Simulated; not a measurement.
# The honeycomb GaN bilayer (AB) under a gate, part 2 of 2

How does the honeycomb GaN bilayer (AB) take up charge from its gate?

Plane-wave DFT, PBE-D3(BJ), built-in PAW (the session's first sound run).

So far. Step 11 (Gated layer, added electrons -10×10¹³ per cm²): Against the uncharged case this takes -7.87 V.

## Step 13: Varying the input

This step: plane-wave DFT, PBE-D3(BJ), built-in PAW.

A run with a changed input: it repeats the earlier run at 1 × 10¹³ added electrons per cm² with kpoints.mp_grid.grid from [90, 90, 1] to [12, 12, 1].

Input file input.yaml:

```yaml
crystal:
  lattice:
    - [3.2115367714, 0.0, 0.0]
    - [-1.6057683857, 2.7812724292, 0.0]
    - [0.0, 0.0, 36.2826235024]
  atoms:
    - { symbol: "N", position: [0.6666666667, 0.3333333333, 0.457519286] }
    - { symbol: Ga, position: [0.3333333333, 0.6666666667, 0.4578820092] }
    - { symbol: "N", position: [0.0, 0.0, 0.542480714] }
    - { symbol: Ga, position: [0.6666666667, 0.3333333333, 0.5414619324] }
  periodic: [true, true, false]
  symmetry: { detect: true }
total_charge: -0.008932
kpoints:
  mp_grid: { grid: [12, 12, 1] }
hamiltonian:
  xc: pbe
  dispersion: d3bj
scf:
  occupations: { method: fermi_dirac, width: 0.02585 }
  convergence: { dr2_threshold: 1.0e-10 }
output:
  forces: true
  eigenvalues: true
  write_potential: true
  write_density: true
  volumetric_format: npy
external_charges:
  - { charge: 0, barrier: 10, axis: 3, height: 23.183, sigma: 0.25 }
  - { charge: 0.008932, axis: 3, height: 24.683, sigma: 0.5 }
```

Started as:

```bash
dft run input.yaml --threads 4 --pin off --max-ram 16384MiB --backend cpu --events-out ev --progress --plain --runs-dir out
```

Wall time 6.7 s (4 threads of Arm Neoverse V1, shared host); peak memory 0.59 GiB.

```tsv
quantity	this run	earlier run	difference
potential beyond the upper barrier and gate, less the barrier, from the Fermi level (eV)	3.043	2.949	0.095
```

It moves by +0.0946 eV.

The change shows in the results, which are not taken further.

## Step 14: Varying the input

Another changed input: it repeats the earlier run at 1 × 10¹³ added electrons per cm² with kpoints.mp_grid.grid from [90, 90, 1] to [18, 18, 1].

Edit input.yaml of step 13 so:

```diff
@@ -14,3 +14,3 @@
 kpoints:
-  mp_grid: { grid: [12, 12, 1] }
+  mp_grid: { grid: [18, 18, 1] }
 hamiltonian:
```

Elapsed: 15 s, on 4 threads; peak memory 0.68 GiB.

```tsv
quantity	this run	earlier run	difference
potential beyond the upper barrier and gate, less the barrier, from the Fermi level (eV)	2.867	2.949	-0.082
```

It moves by -0.0821 eV.

The change shows in the results, which are not taken further.

## Step 15: Varying the input

Another changed input: it repeats the earlier run at 1 × 10¹³ added electrons per cm² with kpoints.mp_grid.grid from [90, 90, 1] to [30, 30, 1].

Edit input.yaml of step 14 so:

```diff
@@ -14,3 +14,3 @@
 kpoints:
-  mp_grid: { grid: [18, 18, 1] }
+  mp_grid: { grid: [30, 30, 1] }
 hamiltonian:
```

Run time: 33 s. Hardware: 4 threads; peak memory 0.91 GiB; 2.2 min of CPU time.

```tsv
quantity	this run	earlier run	difference
potential beyond the upper barrier and gate, less the barrier, from the Fermi level (eV)	2.957	2.949	0.0082
```

Nothing in the table moves by 0.01 in its unit.

The change did no harm here.

## Step 16: A changed input

This step: plane-wave DFT, PBE-D3(BJ), built-in PAW, but for the change named below.

Another changed input: it repeats the earlier run at 1 × 10¹³ added electrons per cm² with scf.eigensolver.kind to davidson, basis.precision to f64, basis.ecutrho_ratio to 4 and magnetization to spin_polarized: true.

Edit input.yaml of step 15 so:

```diff
@@ -14,3 +14,3 @@
 kpoints:
-  mp_grid: { grid: [30, 30, 1] }
+  mp_grid: { grid: [90, 90, 1] }
 hamiltonian:
@@ -21,2 +21,3 @@
   convergence: { dr2_threshold: 1.0e-10 }
+  eigensolver: { kind: davidson }
 output:
@@ -30 +31,6 @@
   - { charge: 0.008932, axis: 3, height: 24.683, sigma: 0.5 }
+basis:
+  precision: f64
+  ecutrho_ratio: 4
+magnetization:
+  spin_polarized: true
```

Run time: 5.1 min. Hardware: 4 threads; peak memory 4 GiB; 20 min of CPU time.

Numbers from this step:

```yaml
energy_at_zero_smearing: -8335.0331 eV
potential_beyond_the_upper_barrier_and_gate_less_the_barrier_from_the_fermi_level: 2.949 eV
```

Force by atom:

```tsv
atom	x (eV/Å)	y (eV/Å)	z (eV/Å)	size
N1	0.0000	0.0000	0.0229	0.0229
Ga2	0.0000	0.0000	-0.0210	0.0210
N3	0.0000	0.0000	0.0482	0.0482
Ga4	0.0000	0.0000	-0.0573	0.0573
```

```tsv
quantity	this run	earlier run	difference
potential beyond the upper barrier and gate, less the barrier, from the Fermi level (eV)	2.949	2.949	0
```

Nothing in the table moves by 0.01 in its unit.

## Step 17: Varying the input

This step: plane-wave DFT, PBE-D3(BJ), built-in PAW.

An input spoilt on purpose, to show how the run answers: it repeats the earlier run at 1 × 10¹³ added electrons per cm² with scf.max_iter to 1.

Edit input.yaml of step 16 so:

```diff
@@ -21,3 +21,3 @@
   convergence: { dr2_threshold: 1.0e-10 }
-  eigensolver: { kind: davidson }
+  max_iter: 1
 output:
@@ -31,6 +31 @@
   - { charge: 0.008932, axis: 3, height: 24.683, sigma: 0.5 }
-basis:
-  precision: f64
-  ecutrho_ratio: 4
-magnetization:
-  spin_polarized: true
```

Run time: 68 s. Hardware: 4 threads; peak memory 3.7 GiB.

The program's message: “Error: did not converge after 1 iterations: dr2 = 1.88e1 (threshold 1.00e-10), under the density mixer `msr1`, which `scf.mixing.algorithm: auto` chose by the deck's other keys (type `scf.mixing.algor …”

The fault put into the input: too few SCF iterations.

## Step 18: Outcome

| Item | Value |
| --- | --- |
| gap with uncharged gates | 1.69 eV |
| gate voltage at 10×10¹³ holes per cm² | -7.87 V |
| gate voltage at 10×10¹³ electrons per cm² | +8.01 V |
| total capacitance near 8×10¹³ holes per cm² | 2.26 µF/cm² |

What this shows: Putting 10×10¹³ holes per cm² on the layer takes -7.87 V on the gate; how far the Fermi level moves against the bands is taken for single layers without spin and with an even electron count alone. Between the first holes and the first electrons the voltage runs over 3.15 V: the drop across the plates for that charge, plus the way of the Fermi level through the region of the 1.69 eV gap. The zero of the voltage lies where the smearing puts the uncharged Fermi level. Plates 5 Å apart would give 1.77 µF/cm² in vacuum; the computed total runs from 0.99 to 2.46 µF/cm². A value over that of the plates means that the screening charge has its centre outside the outer atoms; a low density of states works the other way. Few carriers sample few k-points, so the slopes at the lowest densities depend on the mesh and on the temperature. The gates are charged sheets behind model barriers, not atoms. Spin-orbit coupling is left out.

[Logs are printed without paths, hosts, clocks, repeated set-up lines and the standing remarks that a program may print on its own settings, such as how far it seeks lower states.]

[Hosts, paths, dates, database ids (printed as entryN), source tags and the programs' standing remarks are cut or masked in the printed files.]

[Maps of the electrostatic potential energy from the program leave out the sawtooth potential of an applied field or a dipole correction, so their vacuum need not be flat; planar profiles and work functions include it.]
